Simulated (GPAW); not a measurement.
Computed results, one entry a study.

## The basis that the transmission of a carbon nanotube (3, 3); one C replaced by P needs

The cell holds 144 atoms: 143 C and 1 P. Its edges and angles: a = 12.068 Å, b = 12.068 Å, c = 29.514 Å, α = 90.0°, β = 90.0°, γ = 90.0°. Regions: left lead, 60 atoms (60 C); channel, 24 atoms (23 C and 1 P); right lead, 60 atoms (60 C). Vacuum lies along a and b. The structure is stacked along c, and the current runs across the ab planes.

| Item | Value |
| --- | --- |
| method | GPAW LCAO, PAW setups; Landauer transmission from Green's functions with principal layers (ASE), zero bias (and 1 further level or step) |
| program | GPAW 26.7.0 |
| settings of one run | szp(dzp) basis, PBE, grid spacing 0.2 Å, smearing width 0.1 eV, energies (-2, 2, 0.05) eV, broadening 0.0001 eV, 1×1×3 SCF mesh, 15 k-points along the leads, period 7.37854 Å, temperature 300 K, bias (0.1, 0.2, 0.5, 1, 1.5, 2) V, repeats 2 |
| cost | 4 runs, 57 min in all on 1 thread of Arm Neoverse V2, shared host (the runs of this entry) |
| notes | The geometry was built from estimated bond lengths and not relaxed, so the numbers describe this model structure. The run had no spin polarisation, so a magnetic state, which chains and small molecules with open shells often have, wasn’t tested. The currents use the zero-bias T(E) throughout, which holds only while the bias is small against the distance to the nearest feature. |
| conductance | 1.87 G₀ |
| transmission at the Fermi level, mean of the spins | 1.88 |
| thermopower | about 0 (under 1.5 μV/K) |

In the szp basis the junction conducts 1.87 G₀ at 300 K, with T = 1.88 a spin at the Fermi level; the sz basis reaches that conductance within 10 %. At the Fermi level two eigenchannels carry the current (0.95 and 0.93).

[Hosts, paths, dates, database ids (printed as entryN), source tags and the programs' standing remarks are cut or masked in the printed files.]
